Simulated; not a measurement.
# Dielectric response of BaF2 (111) films

Wanted: ε of fluorite BaF2 (111) by finite fields on slabs, and the band edges against the vacuum where run.

Calculated with an electronic-structure code; plane-wave DFT, PBE, built-in PAW, in the first sound run; inputs show where later runs differ.

Most raw output is cut from this account.

## (1) The structure

The cell holds 6 atoms: 4 F and 2 Ba. Cell: a = 4.384 Å, b = 4.384 Å, c = 23.369 Å, α = 90.0°, β = 90.0°, γ = 120.0°. It derives from BaF2 (fluorite BaF2). Vacuum lies along c.

## (2) Relaxation, 6 atoms, units 2

The structure is relaxed first, because levels and dipoles at a surface follow the positions of the outer atoms.

Input file input.yaml:

```yaml
crystal:
  lattice:
    - [4.38406204, 0.0, 0.0]
    - [-2.19203102, 3.7967091, 0.0]
    - [0.0, 0.0, 23.3693575035]
  atoms:
    - { symbol: F, position: [0.66666667, 0.33333333, 0.3851197021] }
    - { symbol: Ba, position: [0.33333333, 0.66666667, 0.4234131347] }
    - { symbol: F, position: [0.0, 0.0, 0.4617065674] }
    - { symbol: F, position: [0.33333333, 0.66666667, 0.5382934326] }
    - { symbol: Ba, position: [0.0, 0.0, 0.5765868653] }
    - { symbol: F, position: [0.66666667, 0.33333333, 0.6148802979] }
kpoints:
  mp_grid: { grid: [6, 6, 1] }
hamiltonian:
  xc: pbe
scf:
  occupations: { method: fixed }
  convergence: { dr2_threshold: 1.0e-09 }
efield:
  axis: 3
  dipole_correction: true
  ramp_position: 0.97
  ramp_width: 0.06
relax:
  f_tol: 0.003
  max_steps: 100
output:
  eigenvalues: true
  write_potential: true
  write_density: true
  volumetric_format: npy
```

Launch:

```sh
dft run input.yaml --threads 4 --pin off --max-ram 8192MiB --backend cpu --events-out ev --progress --plain --runs-dir out
```

It took 15 s on 4 threads of Arm Neoverse V1, shared host; peak memory 0.67 GiB; 58 s of CPU time.

The steps of the relaxation:

```csv
step,energy less that of the first step (eV),largest force component (eV/Å)
1,0.0000,0.2327
2,0.2080,1.2495
3,-0.0171,0.0578
4,-0.0181,0.0186
5,-0.0182,0.0004
```

Relaxation step 2 was tried and not accepted.

Forces are held to the 6 operations that the run works with; a distortion that breaks them can't arise in this run.

The atoms that moved most (Å):

```csv
atom,dx,dy,dz,length
F1,0.000,0.000,0.055,0.055
F6,0.000,0.000,-0.055,0.055
F4,0.000,0.000,-0.051,0.051
F3,0.000,0.000,0.051,0.051
```

The relaxed structure:

```cif
data_structure
_symmetry_space_group_name_H-M 'P 1'
_symmetry_Int_Tables_number 1
_cell_length_a 4.3841
_cell_length_b 4.3841
_cell_length_c 23.3694
_cell_angle_alpha 90.000
_cell_angle_beta 90.000
_cell_angle_gamma 120.000
_cell_volume 388.98
loop_
_atom_site_label
_atom_site_type_symbol
_atom_site_fract_x
_atom_site_fract_y
_atom_site_fract_z
_atom_site_occupancy
F1 F 0.66667 0.33333 0.38749 1
Ba2 Ba 0.33333 0.66667 0.42324 1
F3 F 0.00000 0.00000 0.46387 1
F4 F 0.33333 0.66667 0.53613 1
Ba5 Ba 0.00000 0.00000 0.57676 1
F6 F 0.66667 0.33333 0.61251 1
```

Numbers from this step:

| Property | Result |
| --- | --- |
| gap on the k-mesh | 6.146 eV |
| dipole along the normal | 3.28e-7 e·Å |
| ionisation energy, upper face | 7.308 eV |
| electron affinity, upper face | 1.162 eV |

Running mean over 3.58 Å of the planar mean; the ramp of the sawtooth is left out. Electron's electrostatic potential energy less the highest filled level against z:

z (Å), electron's electrostatic potential energy less the highest filled level (eV) and a bar:
```
      3.0       7.31 ##############################
      3.5       7.31 ##############################
      4.0       7.31 ##############################
      4.5       7.31 ##############################
      5.0       7.31 ##############################
      5.5       7.31 ##############################
      6.0       7.29 ##############################
      6.5       7.23 ##############################
      7.0       6.83 ############################
      7.5       5.67 #######################
      8.0       4.18 ################
      8.5       2.74 ##########
      9.0       1.44 ####
      9.5       0.68 #
     10.0       0.55 
     10.5       0.49 
     11.0       0.49 
     11.5       0.58 
     12.0       0.56 
     12.5       0.48 
     13.0       0.51 
     13.5       0.56 
     14.0       0.81 #
     14.5       1.74 ######
     15.0       3.11 ############
     15.5       4.57 ##################
     16.0       6.04 ########################
     16.5       7.01 #############################
     17.0       7.26 ##############################
     17.5       7.30 ##############################
     18.0       7.31 ##############################
     18.5       7.31 ##############################
     19.0       7.31 ##############################
     19.5       7.31 ##############################
     20.0       7.31 ##############################
```

The relaxation took 5 steps and lowered the energy by 0.018 eV; the largest force on the free atoms ends at 3.6e-4 eV/Å.

The gap is 6.15 eV, with the valence edge 7.31 eV and the conduction edge 1.16 eV under the upper vacuum level.

## (3) Atoms held, 6 atoms, units 2, field 0.05 V/Å

A sawtooth potential applies the field, turning back in the middle of the vacuum. With the dipole correction the typed value is the field outside the slab. The induced dipole is small, so the SCF threshold is tight.

Input file input.yaml:

```yaml
crystal:
  lattice:
    - [4.3840620409, 0.0, 0.0]
    - [-2.1920310205, 3.7967090992, 0.0]
    - [0.0, 0.0, 23.3693575035]
  atoms:
    - { symbol: F, position: [0.6666666667, 0.3333333333, 0.3874857408] }
    - { symbol: Ba, position: [0.3333333333, 0.6666666667, 0.4232397269] }
    - { symbol: F, position: [0.0, 0.0, 0.4638692219] }
    - { symbol: F, position: [0.3333333333, 0.6666666667, 0.5361307739] }
    - { symbol: Ba, position: [0.0, 0.0, 0.5767602731] }
    - { symbol: F, position: [0.6666666667, 0.3333333333, 0.6125142634] }
kpoints:
  mp_grid: { grid: [6, 6, 1] }
hamiltonian:
  xc: pbe
scf:
  occupations: { method: fixed }
  convergence: { dr2_threshold: 1.0e-10 }
efield:
  axis: 3
  dipole_correction: true
  ramp_position: 0.97
  ramp_width: 0.06
  amplitude: 0.05
output:
  write_potential: true
  write_density: true
  volumetric_format: npy
```

The job ended after 4.6 s (4 threads; peak memory 0.6 GiB).

Numbers from this step:

* gap on the k-mesh: 6.090 eV
* dipole along the normal: 0.01949 e·Å

The dipole is 0.0195 e·Å, and the gap on the mesh 6.090 eV.

## (4) Single point, 6 atoms, units 2, field -0.05 V/Å

Edit input.yaml of step 3 so:

```diff
@@ -24,3 +24,3 @@
   ramp_width: 0.06
-  amplitude: 0.05
+  amplitude: -0.05
 output:
```

Wall time 4.1 s (4 threads); peak memory 0.59 GiB.

The dipole is -0.0195 e·Å, and the gap on the mesh 6.090 eV.

## (5) Response with the atoms held, 6 atoms, units 2

This step: plane-wave DFT, PBE, built-in PAW; response to a field along the normal, atoms held.

The two fields give this film's response with the atoms held: the electronic part.

Numbers from this step:

- equivalent conductor thickness p/(ε₀AE): 4.237 Å
- distance between the outer atoms: 5.259 Å
- thickness: 7.159 Å

Local field over the applied field, running mean. From the potentials at -0.05 and 0.05 V/Å; running mean over 3.58 Å, taken twice. Local field over applied field against z:

```csv
z (Å),local field over applied field
4.5,0.997
5.0,0.990
5.5,0.976
6.0,0.951
6.5,0.911
7.0,0.858
7.5,0.793
8.0,0.721
8.5,0.647
9.0,0.577
9.5,0.518
10.0,0.473
10.5,0.441
11.0,0.422
11.5,0.414
12.0,0.415
12.5,0.426
13.0,0.448
13.5,0.483
14.0,0.532
14.5,0.594
15.0,0.666
15.5,0.740
16.0,0.811
16.5,0.873
17.0,0.923
17.5,0.959
18.0,0.981
18.5,0.992
19.0,0.997
```

Electrons, planar mean, per unit field. Induced electron density against z:

z (Å), induced electron density (e/Å³ per V/Å) and a bar from the least value:
```
     4.09    0.00000 ###############
     4.53    0.00000 ###############
     4.97    0.00000 ###############
     5.26    0.00000 ###############
     5.70    0.00001 ###############
     6.13    0.00004 ###############
     6.57    0.00010 ################
     7.01    0.00026 #################
     7.30    0.00048 ##################
     7.74    0.00109 ######################
     8.18    0.00212 ############################
     8.62    0.00250 ##############################
     9.06    0.00238 #############################
     9.49    0.00027 #################
     9.79   -0.00009 ##############
    10.22   -0.00011 ##############
    10.66   -0.00230 #
    11.10   -0.00044 ############
    11.54   -0.00035 #############
    11.83    0.00035 #################
    12.27    0.00044 ##################
    12.71    0.00230 #############################
    13.15    0.00011 ################
    13.58    0.00009 ################
    13.88   -0.00027 #############
    14.31   -0.00238 #
    14.75   -0.00250 
    15.19   -0.00212 ##
    15.63   -0.00109 ########
    16.07   -0.00048 ############
    16.36   -0.00026 #############
    16.80   -0.00010 ##############
    17.23   -0.00004 ###############
    17.67   -0.00001 ###############
    18.11    0.00000 ###############
    18.40    0.00000 ###############
    18.84    0.00000 ###############
    19.28    0.00000 ###############
```

By hand: between -0.05 and 0.05 V/Å the dipole changes by 0.03897 e·Å, a slope of 0.3897 e·Å²/V. A perfect conductor of thickness t has p = ε₀AEt, so t = 180.95 × 0.3897 / 16.645 = 4.24 Å (e/ε₀ = 180.95 V·Å, A in Å²).

The induced dipole is that of a conductor 4.24 Å thick.

## (6) Relaxing in the field, 6 atoms, field 0.05 V/Å

This step: plane-wave DFT, PBE, built-in PAW.

Now the atoms may follow the field. A weak field makes forces of meV/Å to tens of meV/Å, so the force tolerance is set well below the usual one.

Edit input.yaml of step 4 so:

```diff
@@ -24,3 +24,6 @@
   ramp_width: 0.06
-  amplitude: -0.05
+  amplitude: 0.05
+relax:
+  f_tol: 0.0006
+  max_steps: 70
 output:
```

Wall time 11 s (4 threads); peak memory 0.61 GiB; 35 s of CPU time.

Hardly anything moved in the relaxation; the energy changed by under 0.2 meV an atom.

Numbers from this step:

| Property | Result |
| --- | --- |
| gap on the k-mesh | 6.135 eV |
| dipole along the normal | 0.03226 e·Å |

The relaxation took 4 steps and lowered the energy by 3.2e-4 eV; the largest force on the free atoms ends at 1.5e-4 eV/Å.

The dipole is 0.0323 e·Å, and the gap on the mesh 6.135 eV.

## (7) Relaxing in the field, 6 atoms, field -0.05 V/Å

The opposite sign, again from the field-free geometry; the difference of the two cancels what relaxes without a field.

Edit input.yaml of step 6 so:

```diff
@@ -24,3 +24,3 @@
   ramp_width: 0.06
-  amplitude: 0.05
+  amplitude: -0.05
 relax:
```

Run time: 9.6 s. Hardware: 4 threads; peak memory 0.61 GiB.

No atom moved by 0.005 Å in the relaxation.

The relaxation took 4 steps and lowered the energy by 3.2e-4 eV; the largest force on the free atoms ends at 1.5e-4 eV/Å.

The dipole is -0.0323 e·Å, and the gap on the mesh 6.135 eV.

## (8) Response with the atoms relaxed, 6 atoms, units 2

This step: plane-wave DFT, PBE, built-in PAW; response to a field along the normal, atoms relaxed.

The two relaxed runs give the static response.

This step gave:

```yaml
equivalent_conductor_thickness_p_eps_0ae: 7.014 Å
distance_between_the_outer_atoms: 5.258 Å
```

Local field over the applied field, running mean. From the potentials at -0.05 and 0.05 V/Å; running mean over 3.58 Å, taken twice. Table of local field over applied field by z:

z (Å), local field over applied field and a bar:
```
     4.09      0.979 #############################
     4.53      0.995 ##############################
     4.97      0.979 #############################
     5.26      0.962 #############################
     5.70      0.955 #############################
     6.13      0.940 ############################
     6.57      0.874 ##########################
     7.01      0.770 #######################
     7.30      0.689 ####################
     7.74      0.571 ################
     8.18      0.460 #############
     8.62      0.378 ##########
     9.06      0.296 ########
     9.49      0.180 ####
     9.79      0.115 ##
    10.22      0.071 
    10.66      0.056 
    11.10      0.075 #
    11.54      0.093 #
    11.83      0.093 #
    12.27      0.075 #
    12.71      0.056 
    13.15      0.071 
    13.58      0.115 ##
    13.88      0.180 ####
    14.31      0.296 ########
    14.75      0.378 ##########
    15.19      0.460 #############
    15.63      0.571 ################
    16.07      0.689 ####################
    16.36      0.770 #######################
    16.80      0.874 ##########################
    17.23      0.940 ############################
    17.67      0.955 #############################
    18.11      0.962 #############################
    18.40      0.979 #############################
    18.84      0.995 ##############################
    19.28      0.979 #############################
```

The induced dipole is that of a conductor 7.01 Å thick.

## (9) Relaxation, 9 atoms, units 3

This step: plane-wave DFT, PBE, built-in PAW.

System of this step: BaF2 (111), 3 units. The cell holds 9 atoms: 6 F and 3 Ba. Cell: a = 4.384 Å, b = 4.384 Å, c = 26.949 Å, α = 90.0°, β = 90.0°, γ = 120.0°. It derives from BaF2 (fluorite BaF2). Vacuum lies along c.

The next thickness, treated alike, so that differences show the interior and the faces cancel.

Input file input.yaml:

```yaml
crystal:
  lattice:
    - [4.38406204, 0.0, 0.0]
    - [-2.19203102, 3.7967091, 0.0]
    - [0.0, 0.0, 26.9489291724]
  atoms:
    - { symbol: F, position: [0.66666667, 0.33333333, 0.3339650322] }
    - { symbol: Ba, position: [0.33333333, 0.66666667, 0.3671720258] }
    - { symbol: F, position: [0.0, 0.0, 0.4003790193] }
    - { symbol: F, position: [0.33333333, 0.66666667, 0.4667930064] }
    - { symbol: Ba, position: [0.0, 0.0, 0.5] }
    - { symbol: F, position: [0.66666667, 0.33333333, 0.5332069936] }
    - { symbol: F, position: [0.0, 0.0, 0.5996209807] }
    - { symbol: Ba, position: [0.66666667, 0.33333333, 0.6328279742] }
    - { symbol: F, position: [0.33333333, 0.66666667, 0.6660349678] }
kpoints:
  mp_grid: { grid: [6, 6, 1] }
hamiltonian:
  xc: pbe
scf:
  occupations: { method: fixed }
  convergence: { dr2_threshold: 1.0e-09 }
efield:
  axis: 3
  dipole_correction: true
  ramp_position: 0.97
  ramp_width: 0.06
relax:
  f_tol: 0.003
  max_steps: 100
output:
  eigenvalues: true
  write_potential: true
  write_density: true
  volumetric_format: npy
  elf: true
```

Elapsed: 31 s, on 4 threads; peak memory 0.81 GiB.

Step by step:

```csv
step,energy less that of the first step (eV),largest force component (eV/Å)
1,0.0000,0.2566
2,0.2133,1.1144
3,-0.0156,0.0262
4,-0.0159,0.0073
5,-0.0159,0.0030
6,-0.0159,0.0002
```

Relaxation step 2 was tried and not accepted.

The run keeps the 6 symmetry operations that it works with, so distortions that break them were not tested.

The atoms that moved most (Å):

```csv
atom,dx,dy,dz,length
F6,0.000,0.000,0.040,0.040
F4,0.000,0.000,-0.040,0.040
Ba8,0.000,0.000,0.032,0.032
Ba2,0.000,0.000,-0.032,0.032
F9,0.000,0.000,-0.026,0.026
F1,0.000,0.000,0.026,0.026
```

The relaxation took 6 steps and lowered the energy by 0.016 eV; the largest force on the free atoms ends at 2.0e-4 eV/Å.

The gap is 6.22 eV, with the valence edge 7.34 eV and the conduction edge 1.13 eV under the upper vacuum level.

## (10) Single point, 9 atoms, units 3, field 0.05 V/Å

Input file input.yaml:

```yaml
crystal:
  lattice:
    - [4.3840620409, 0.0, 0.0]
    - [-2.1920310205, 3.7967090992, 0.0]
    - [0.0, 0.0, 26.9489291724]
  atoms:
    - { symbol: F, position: [0.6666666667, 0.3333333333, 0.334923353] }
    - { symbol: Ba, position: [0.3333333333, 0.6666666667, 0.3659899416] }
    - { symbol: F, position: [0.0, 0.0, 0.4004819075] }
    - { symbol: F, position: [0.3333333333, 0.6666666667, 0.4653112855] }
    - { symbol: Ba, position: [0.0, 0.0, 0.500000001] }
    - { symbol: F, position: [0.6666666667, 0.3333333333, 0.5346887155] }
    - { symbol: F, position: [0.0, 0.0, 0.5995180921] }
    - { symbol: Ba, position: [0.6666666667, 0.3333333333, 0.6340100592] }
    - { symbol: F, position: [0.3333333333, 0.6666666667, 0.6650766447] }
kpoints:
  mp_grid: { grid: [6, 6, 1] }
hamiltonian:
  xc: pbe
scf:
  occupations: { method: fixed }
  convergence: { dr2_threshold: 1.0e-10 }
efield:
  axis: 3
  dipole_correction: true
  ramp_position: 0.97
  ramp_width: 0.06
  amplitude: 0.05
output:
  write_potential: true
  write_density: true
  volumetric_format: npy
```

The job ended after 6.8 s (4 threads; peak memory 0.76 GiB; 26 s of CPU time).

The dipole is 0.0290 e·Å, and the gap on the mesh 6.050 eV.

## (11) Atoms held, 9 atoms, units 3, field -0.05 V/Å

Edit input.yaml of step 10 so:

```diff
@@ -27,3 +27,3 @@
   ramp_width: 0.06
-  amplitude: 0.05
+  amplitude: -0.05
 output:
```

The job ended after 6.9 s (4 threads; peak memory 0.76 GiB; 26 s of CPU time).

The dipole is -0.0290 e·Å, and the gap on the mesh 6.050 eV.

## (12) Response with the atoms held, 9 atoms, units 3

This step: plane-wave DFT, PBE, built-in PAW; response to a field along the normal, atoms held.

Local field over the applied field, running mean. From the potentials at -0.05 and 0.05 V/Å; running mean over 3.58 Å, taken twice. The local field over applied field by z:

z (Å), local field over applied field and a bar from the least value:
```
        5      0.990 ##############################
        6      0.949 ############################
        7      0.855 #######################
        8      0.717 ################
        9      0.575 ########
       10      0.475 ###
       11      0.430 #
       12      0.419 
       13      0.420 
       14      0.420 
       15      0.420 
       16      0.431 #
       17      0.479 ###
       18      0.582 #########
       19      0.725 ################
       20      0.861 #######################
       21      0.952 ############################
       22      0.991 ##############################
```

The induced dipole is that of a conductor 6.31 Å thick.

## (13) Field on, atoms free, 9 atoms, units 3, field 0.05 V/Å

This step: plane-wave DFT, PBE, built-in PAW.

The same pair of relaxations in the field for this thickness.

Edit input.yaml of step 11 so:

```diff
@@ -27,3 +27,6 @@
   ramp_width: 0.06
-  amplitude: -0.05
+  amplitude: 0.05
+relax:
+  f_tol: 0.0006
+  max_steps: 70
 output:
```

Run time: 16 s. Hardware: 4 threads; peak memory 0.75 GiB; 62 s of CPU time.

No atom moved by 0.005 Å in the relaxation.

The relaxation took 4 steps and lowered the energy by 4.5e-4 eV; the largest force on the free atoms ends at 4.0e-4 eV/Å.

The dipole is 0.0472 e·Å, and the gap on the mesh 6.180 eV.

## (14) Relaxing in the field, 9 atoms, units 3, field -0.05 V/Å

Edit input.yaml of step 13 so:

```diff
@@ -27,3 +27,3 @@
   ramp_width: 0.06
-  amplitude: 0.05
+  amplitude: -0.05
 relax:
```

Elapsed: 16 s, on 4 threads; peak memory 0.76 GiB; 60 s of CPU time.

No atom moved by 0.005 Å in the relaxation.

The relaxation took 4 steps and lowered the energy by 4.5e-4 eV; the largest force on the free atoms ends at 5.1e-4 eV/Å.

The dipole is -0.0471 e·Å, and the gap on the mesh 6.180 eV.

## (15) Response with the atoms relaxed, 9 atoms, units 3

This step: plane-wave DFT, PBE, built-in PAW; response to a field along the normal, atoms relaxed.

Local field over the applied field, running mean. From the potentials at -0.05 and 0.05 V/Å; running mean over 3.58 Å, taken twice. Local field over applied field against z:

z (Å), local field over applied field and a bar:
```
        5      0.973 ##############################
        6      0.941 #############################
        7      0.759 #######################
        8      0.498 ##############
        9      0.303 #######
       10      0.094 
       11      0.095 
       12      0.102 
       13      0.098 
       14      0.095 
       15      0.103 
       16      0.096 
       17      0.101 
       18      0.316 ########
       19      0.510 ##############
       20      0.771 #######################
       21      0.942 #############################
       22      0.976 ##############################
```

The induced dipole is that of a conductor 10.25 Å thick.

(Part 1 of 2 ends here.)

[Logs are printed without paths, hosts, clocks, repeated set-up lines and the standing remarks that a program may print on its own settings, such as how far it seeks lower states.]

[Hosts, paths, dates, database ids (printed as entryN), source tags and the programs' standing remarks are cut or masked in the printed files.]

[Maps of the electrostatic potential energy from the program leave out the sawtooth potential of an applied field or a dipole correction, so their vacuum need not be flat; planar profiles and work functions include it.]
